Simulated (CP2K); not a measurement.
## Core excitations of aminoacetaldehyde

Where do the core excitations of aminoacetaldehyde lie (O K and C K edges), and which settings decide that?

Calculated with CP2K 2026.2; linear-response TDDFT with core-valence separation, all-electron GAPW.

## 1. Starting point

Bond lengths: N1–C2 1.467 Å, C2–C3 1.518 Å, C3–O4 1.229 Å, N1–H5 1.023 Å, N1–H6 1.023 Å, C2–H7 1.094 Å, C2–H8 1.094 Å, C3–H9 1.103 Å. Angles: N1–C2–C3 111.0°, N1–C2–H7 110.0°, N1–C2–H8 110.0°, C3–C2–H7 108.5°, C3–C2–H8 108.5°, H7–C2–H8 109.0°, C2–N1–H5 108.0°, C2–N1–H6 108.0°, H5–N1–H6 103.1°, C2–C3–O4 124.3°, C2–C3–H9 115.0°, O4–C3–H9 120.7°.

## 2. Geometry

The start structure is a rough guess, built from the bonding pattern.

File run.inp:

```
&GLOBAL
  PROJECT mol
  RUN_TYPE GEO_OPT
  PRINT_LEVEL LOW
  PREFERRED_DIAG_LIBRARY SCALAPACK
&END GLOBAL
&MOTION
  &GEO_OPT
    OPTIMIZER BFGS
    MAX_ITER 60
    MAX_FORCE 6.0E-4
    MAX_DR 6.0E-3
    RMS_DR 3.0E-3
  &END GEO_OPT
&END MOTION
&FORCE_EVAL
  &DFT
    BASIS_SET_FILE_NAME BASIS_MOLOPT_UZH
    POTENTIAL_FILE_NAME POTENTIAL_UZH
    CHARGE 0
    &MGRID
      CUTOFF 320
      REL_CUTOFF 40
    &END MGRID
    &SCF
      EPS_SCF 1.0E-6
      MAX_SCF 60
    &END SCF
    &XC
      &XC_FUNCTIONAL PBE
      &END XC_FUNCTIONAL
    &END XC
  &END DFT
  &SUBSYS
    &CELL
      ABC 10 10 10
      PERIODIC XYZ
    &END CELL
    &TOPOLOGY
      &CENTER_COORDINATES
      &END CENTER_COORDINATES
    &END TOPOLOGY
    &COORD
      N     1.076600   -0.309800    0.766400
      C     0.419800    0.044800   -0.496900
      C    -1.076600    0.213300   -0.302700
      O    -1.656500    0.070800    0.771300
      H     0.838300    0.405800    1.458200
      H     0.621200   -1.149000    1.134700
      H     0.827800    0.984800   -0.878600
      H     0.586700   -0.741900   -1.237900
      H    -1.637200    0.481300   -1.214600
    &END COORD
    &KIND N
      BASIS_SET TZV2P-MOLOPT-PBE-GTH-q5
      POTENTIAL GTH-PBE-q5
    &END KIND
    &KIND C
      BASIS_SET TZV2P-MOLOPT-PBE-GTH-q4
      POTENTIAL GTH-PBE-q4
    &END KIND
    &KIND O
      BASIS_SET TZV2P-MOLOPT-PBE-GTH-q6
      POTENTIAL GTH-PBE-q6
    &END KIND
    &KIND H
      BASIS_SET TZV2P-MOLOPT-PBE-GTH-q1
      POTENTIAL GTH-PBE-q1
    &END KIND
  &END SUBSYS
&END FORCE_EVAL
```

Started as:

```console
OMP_NUM_THREADS=2 cp2k.psmp -i run.inp -o run.out
```

Numbers of over 12 decimals in the logs are rounded to 6 here.

The program printed:

```text
 [... set-up and first SCF ...]
    15 DIIS/Diag.  0.14E-05    0.4     0.00000091       -40.2995442663 -9.27E-12
  *** SCF run converged in    15 steps ***
  Electronic density on regular grids:        -23.9999999918        0.0000000082
  Core density on regular grids:               23.9999999986       -0.0000000014
  Total charge density on r-space grids:        0.0000000068
  Total charge density g-space grids:           0.0000000068
  Overlap energy of the core charge distribution:               1.2355e-06
[...]
Total charge density on r-space grids:        0.0000001147
  Total charge density g-space grids:           0.0000001147
  Overlap energy of the core charge distribution:               1.07465e-06
  Self energy of the core charge distribution:               -100.084128
  Core Hamiltonian energy:                                     29.971755
  Hartree energy:                                              41.093151
  Exchange-correlation energy:                                -11.283148
  Total energy:                                               -40.302368
 ENERGY| Total FORCE_EVAL ( QS ) energy [hartree]            -40.302368
```

It took 82 s on 2 threads of Arm Neoverse V1, shared host; peak memory 0.6 GiB; 2.6 min of CPU time.

The optimisation converged. Bond lengths (Å): N1–C2 1.453, C2–C3 1.517, C3–O4 1.220, N–H 1.022, C–H 1.105 to 1.120.

## 3. O K edge, PBEh(45%), aug-cc-pVDZ

One atom of each bonding pattern is excited: O4 (bonded to C).

File run.inp:

```
&GLOBAL
  PROJECT mol
  RUN_TYPE ENERGY
  PRINT_LEVEL LOW
  PREFERRED_DIAG_LIBRARY SCALAPACK
&END GLOBAL
&FORCE_EVAL
  &DFT
    BASIS_SET_FILE_NAME EMSL_BASIS_SETS
    POTENTIAL_FILE_NAME POTENTIAL
    AUTO_BASIS RI_XAS MEDIUM
    CHARGE 0
    &MGRID
      CUTOFF 300
      REL_CUTOFF 50
      NGRIDS 5
    &END MGRID
    &QS
      METHOD GAPW
    &END QS
    &POISSON
      PERIODIC NONE
      PSOLVER WAVELET
    &END POISSON
    &SCF
      SCF_GUESS ATOMIC
      EPS_SCF 1.0E-07
      MAX_SCF 60
    &END SCF
    &XC
      &XC_FUNCTIONAL
        &HYB_GGA_XC_PBEH
          _BETA 0.45
        &END HYB_GGA_XC_PBEH
      &END XC_FUNCTIONAL
      &HF
        FRACTION 0.45
        &MEMORY
          MAX_MEMORY 4800
        &END MEMORY
      &END HF
    &END XC
    &XAS_TDP
      &DONOR_STATES
        DEFINE_EXCITED BY_INDEX
        ATOM_LIST 4
        STATE_TYPES 1s
        N_SEARCH 4
        LOCALIZE
      &END DONOR_STATES
      TAMM_DANCOFF T
      N_EXCITED 30
      GRID O 150 200
      &KERNEL
        RI_REGION 3
        &XC_FUNCTIONAL
          &HYB_GGA_XC_PBEH
            _BETA 0.45
          &END HYB_GGA_XC_PBEH
        &END XC_FUNCTIONAL
        &EXACT_EXCHANGE
          FRACTION 0.45
        &END EXACT_EXCHANGE
      &END KERNEL
    &END XAS_TDP
    &LOCALIZE
    &END LOCALIZE
  &END DFT
  &SUBSYS
    &CELL
      ABC 11 11 11
      PERIODIC NONE
    &END CELL
    &TOPOLOGY
      &CENTER_COORDINATES
      &END CENTER_COORDINATES
    &END TOPOLOGY
    &COORD
      N     1.103170   -0.337617    0.752007
      C     0.382311    0.033265   -0.454332
      C    -1.113600    0.237403   -0.304896
      O    -1.700054    0.123019    0.759056
      H     0.962171    0.381300    1.464807
      H     0.692989   -1.186716    1.146422
      H     0.800263    0.964239   -0.878831
      H     0.540956   -0.722695   -1.244476
      H    -1.668205    0.507803   -1.239757
    &END COORD
    &KIND N
      BASIS_SET aug-cc-pVDZ
      POTENTIAL ALL
    &END KIND
    &KIND C
      BASIS_SET aug-cc-pVDZ
      POTENTIAL ALL
    &END KIND
    &KIND O
      BASIS_SET aug-cc-pVDZ
      POTENTIAL ALL
    &END KIND
    &KIND H
      BASIS_SET aug-cc-pVDZ
      POTENTIAL ALL
    &END KIND
  &END SUBSYS
&END FORCE_EVAL
```

The program printed:

```text
[banner, memory and clock lines left out]
 [... set-up lines ...]
 [... banner ...]
 TOTAL NUMBERS AND MAXIMUM NUMBERS
  Total number of            - Atomic kinds:                                   4
                             - Atoms:                                          9
                             - Shell sets:                                    57
                             - Shells:                                        61
                             - Primitive Cartesian functions:                103
                             - Cartesian basis functions:                    145
                             - Spherical basis functions:                    137
  Maximum angular momentum of the orbital basis functions:                     2
 SCF PARAMETERS         Density guess:                                    ATOMIC
                        max_scf:                                              60
                        max_scf_history:                                       0
                        max_diis:                                              4
                        eps_scf:                                        1.00E-07
                        eps_scf_history:                                0.00E+00
                        eps_diis:                                       1.00E-01
                        eps_eigval:                                     1.00E-05
                        level_shift [a.u.]:                             0.000000
                        Mixing method:                           DIRECT_P_MIXING
                        No outer SCF
 Extrapolation method: initial_guess
 Number of electrons:                                                         32
 Number of occupied orbitals:                                                 16
 Number of molecular orbitals:                                                16
 Number of orbital functions:                                                137
 Number of independent orbital functions:                                    137
 SCF WAVEFUNCTION OPTIMIZATION
  Step     Update method      Time    Convergence         Total energy    Change
     1 P_Mix/Diag. 0.40E+00    8.0     0.37649013      -209.8103618728 -2.10E+02
     2 P_Mix/Diag. 0.40E+00    1.5     0.24568486      -209.3349292995  4.75E-01
     3 P_Mix/Diag. 0.40E+00    1.5     0.16122139      -209.1395651174  1.95E-01
     4 P_Mix/Diag. 0.40E+00    1.5     0.10235435      -209.0565225302  8.30E-02
     5 P_Mix/Diag. 0.40E+00    1.5     0.06650975      -209.0194028942  3.71E-02
     6 DIIS/Diag.  0.43E-02    1.5     0.04828071      -209.0018549423  1.75E-02
     7 DIIS/Diag.  0.17E-02    1.5     0.00057471      -208.9826120902  1.92E-02
     8 DIIS/Diag.  0.12E-02    1.5     0.00169813      -208.9826149389 -2.85E-06
     9 DIIS/Diag.  0.15E-02    1.5     0.00043227      -208.9826180813 -3.14E-06
    10 DIIS/Diag.  0.44E-03    1.5     0.00023710      -208.9826187258 -6.44E-07
    11 DIIS/Diag.  0.77E-04    1.5     0.00003645      -208.9826188583 -1.33E-07
    12 DIIS/Diag.  0.36E-04    1.5     0.00001383      -208.9826188629 -4.65E-09
    13 DIIS/Diag.  0.20E-04    1.5     0.00000742      -208.9826188634 -4.53E-10
    14 DIIS/Diag.  0.36E-05    1.5     0.00000153      -208.9826188635 -1.12E-10
    15 DIIS/Diag.  0.11E-05    1.5     0.00000059      -208.9826188635 -7.02E-12
    16 DIIS/Diag.  0.89E-06    1.5     0.00000036      -208.9826188635 -7.39E-13
    17 DIIS/Diag.  0.32E-06    1.5     0.00000014      -208.9826188635 -1.71E-13
    18 DIIS/Diag.  0.19E-06    1.5     0.00000007      -208.9826188635  2.84E-14
  *** SCF run converged in    18 steps ***
  Electronic density on regular grids:        -24.5290694829        7.4709305171
  Core density on regular grids:               32.0000000000       -0.0000000000
  Hard and soft densities (Lebedev):         -148.4294277544     -140.9584969123
  Total Rho_soft + Rho1_hard - Rho1_soft      -32.0000003249
  Total charge density (r-space):              -0.0000003250
  Total Rho_soft + Rho0_soft (g-space):        -0.0000003796
  Overlap energy of the core charge distribution:               3.43065e-06
  Self energy of the core charge distribution:               -185.987560
  Core Hamiltonian energy:                                    -26.143765
  Hartree energy:                                              64.165400
  Exchange-correlation energy:                                 -6.857039
  Hartree-Fock Exchange energy:                               -12.116561
  GAPW| Exc from hard and soft atomic rho1:                    -8.972595
  GAPW| local Eh = 1 center integrals:                        -33.070503
  Total energy:                                              -208.982619
  !===========================================================================!
  !                              XAS TDP                                      !
  !    Starting TDDFPT driven X-rays absorption spectroscopy calculations     !
  !===========================================================================!
  # Create and initialize the XAS_TDP environment
 LOCALIZE| The spread relative to a set of orbitals is computed
 LOCALIZE| Orbitals to be localized: Those with index between          1 and        4
 LOCALIZE| Spread defined by the Berry phase operator
 LOCALIZE| Optimal unitary transformation generated by Jacobi algorithm
  XAS_TDP| Reference calculation: Restricted Closed-Shell Kohn-Sham
  XAS_TDP| Tamm-Dancoff Approximation (TDA): On
  XAS_TDP| Transition Dipole Representation: VELOCITY
  XAS_TDP| EPS_PGF_XAS: 1.0E-05 (= EPS_PGF_ORB)
  XAS_TDP| EPS_FILTER: 1.0E-10
  XAS_TDP| Radial Grid(s) Info: Kind,  na,  nr
                                   O, 150, 200
  XAS_TDP| RI Region's Radius:  3.00 Ang
  XAS_TDP| XC Kernel Functional(s) used for the kernel:
 [... set-up lines ...]
  XAS_TDP| Exact Exchange Kernel: Yes
  EXACT_EXCHANGE| Scale: 0.450
  EXACT_EXCHANGE| Potential : Coulomb
  EXACT_EXCHANGE| EPS_SCREENING: 1.0E-08
  XAS_TDP| Overlap matrix occupation:  1.00
  # Localizing core orbitals for better identification
    Spread Functional     sum_in -w_i ln(|z_in|^2)    sum_in w_i(1-|z_in|^2)
                          sum_in w_i(1-|z_in|^2)/n
    Initial Spread (Berry) :                 0.3212572518        0.3208423875
                                             0.0802105969
    Localization by iterative Jacobi rotation
    Localization  for spin   1 converged in      2 iterations
    Spread Functional     sum_in -w_i ln(|z_in|^2)    sum_in w_i(1-|z_in|^2)
                          sum_in w_i(1-|z_in|^2)/n
    Total Spread (Berry) :                   0.3211134110        0.3206989774
                                             0.0801747444
  # Diagonalize localized MOs wrt the KS matrix in the subspace of each excited
    atom for better donor state identification.
  # Assign the relevant subset of the    4  lowest energy MOs to excited atoms
                    Associated    Associated        Distance to   MO spread (Ang^2)
  Spin  MO index    atom index     atom kind    MO center (Ang)   -w_i ln(|z_ij|^2)
     1         1             4             O          1.282E-04           1.497E-02
  # Integrating the xc kernel on the atomic grids ...
      Excited atom, natoms in RI_REGION:
                 4                    7
  # Computing the RI 3-center Coulomb integrals ...
  # Computing the RI 3-center Exchange integrals for batch    1(/   1) of 1 atoms of kind: O
  # Start of calculations for donor state of type 1s for atom   4 of kind O
    The following localized MO(s) have been associated with the donor state(s)
    based on the overlap with the components of a minimal STO basis:
                                             Spin   MO index     overlap(sum)
                                                1          1          0.99627
    The next best overlap for spin 1 is 0.00000 for MO with index    1
    Mulliken population analysis retricted to the associated MO(s) yields:
                                                  Spin  MO index     charge
                                                     1         1      0.996
    Calculations done:
    First singlet XAS excitation energy (eV):                526.482006
  !===========================================================================!
  !     End of TDDFPT driven X-rays absorption spectroscopy calculations      !
  !===========================================================================!
 ENERGY| Total FORCE_EVAL ( QS ) energy [hartree]           -208.982619
```

Elapsed: 38 s, on 2 threads; peak memory 1.2 GiB; 67 s of CPU time.

137 basis functions. The leading line of an atom is its first one with 35 % of the strongest within 2.5 eV of its lowest line over the strength cut. The first lines with a strength over 0.0015, states within 0.01 eV together:

```csv
atom,energy (eV),states,"strength, one atom"
O4 (bonded to C),526.48,1,0.0463
,532.62,1,0.0016
,533.21,1,0.0029
,533.80,1,0.0020
,534.56,1,0.0040
,534.77,1,0.0016
,535.71,1,0.0103
```

On this uncorrected scale the thresholds (GW2X ionisation energy less its shift, from the run below) lie at O4 533.3 eV; lines above them are discretised continuum.

Broadened with Gaussians of full width 0.5 eV, alike atoms added (oscillator strength per eV; rows of zeros left out):

```
E (eV)    sum
526.00  0.007
526.25  0.048
526.50  0.086
526.75  0.039
527.00  0.005
531.25  0.001
531.50  0.001
531.75  0.001
532.00  0.001
532.25  0.002
532.50  0.003
532.75  0.003
533.00  0.004
533.25  0.006
533.50  0.004
533.75  0.005
534.00  0.005
534.25  0.004
534.50  0.009
534.75  0.008
535.00  0.003
535.25  0.003
535.50  0.015
535.75  0.023
536.00  0.016
536.25  0.014
536.50  0.011
536.75  0.008
537.00  0.005
537.25  0.006
537.50  0.009
537.75  0.020
538.00  0.024
538.25  0.010
538.50  0.002
538.75  0.001
539.00  0.001
539.25  0.002
539.50  0.001
539.75  0.006
540.00  0.014
```

## 4. GW2X correction, O K edge

Changed: GW2X switched on. The orbitals of the earlier run with this functional and basis are copied in, so most of the SCF is skipped.

Changes to run.inp since step 3:

```diff
@@ -25,3 +25,3 @@
     &SCF
-      SCF_GUESS ATOMIC
+      SCF_GUESS RESTART
       EPS_SCF 1.0E-07
@@ -64,2 +64,4 @@
       &END KERNEL
+      &GW2X
+      &END GW2X
     &END XAS_TDP
```

The program printed:

```text
 [... SCF ...]
 Total energy:                                              -208.982619
 [...]
  # Start of calculations for donor state of type 1s for atom   4 of kind O
    The following localized MO(s) have been associated with the donor state(s)
    based on the overlap with the components of a minimal STO basis:
                                             Spin   MO index     overlap(sum)
                                                1          1          0.99627
    The next best overlap for spin 1 is 0.00000 for MO with index    1
    Mulliken population analysis retricted to the associated MO(s) yields:
                                                  Spin  MO index     charge
                                                     1         1      0.996
    - GW2X correction for donor MO with spin  1 and MO index    1:
                             iteration                convergence (eV)
                                     1                       16.323818
                                     2                        5.044252
                                     3                        0.157815
                                     4                        0.000124
      Final GW2X shift for this donor MO (eV):   4.996975
    Calculations done:
    First singlet XAS excitation energy (eV):                531.478975
    Ionization potentials for XPS (GW2X):                    538.311927
  !===========================================================================!
  !     End of TDDFPT driven X-rays absorption spectroscopy calculations      !
  !===========================================================================!
 ENERGY| Total FORCE_EVAL ( QS ) energy [hartree]           -207.962115
```

The job ended after 14 s (2 threads; peak memory 1.2 GiB).

The closing ENERGY line (-207.962 Ha) differs from the SCF total energy (-208.983 Ha); it is printed after the GW2X step and isn't used here.

Against PBEh(45%) in aug-cc-pVDZ, the leading line moves by +5.00 eV, to 531.48 eV.

```csv
atom,GW2X shift (eV),core ionisation energy (eV),leading line (eV),term value (eV)
O4,5.00,538.31,531.48,6.83
```

(Continued in part 2 of 3.)

[Banner, clock and machine lines of the logs are left out without a mark of their own.]

[Logs are printed without paths, hosts, clocks, repeated set-up lines and the standing remarks that a program may print on its own settings, such as how far it seeks lower states.]

[Hosts, paths, dates, database ids (printed as entryN), source tags and the programs' standing remarks are cut or masked in the printed files.]
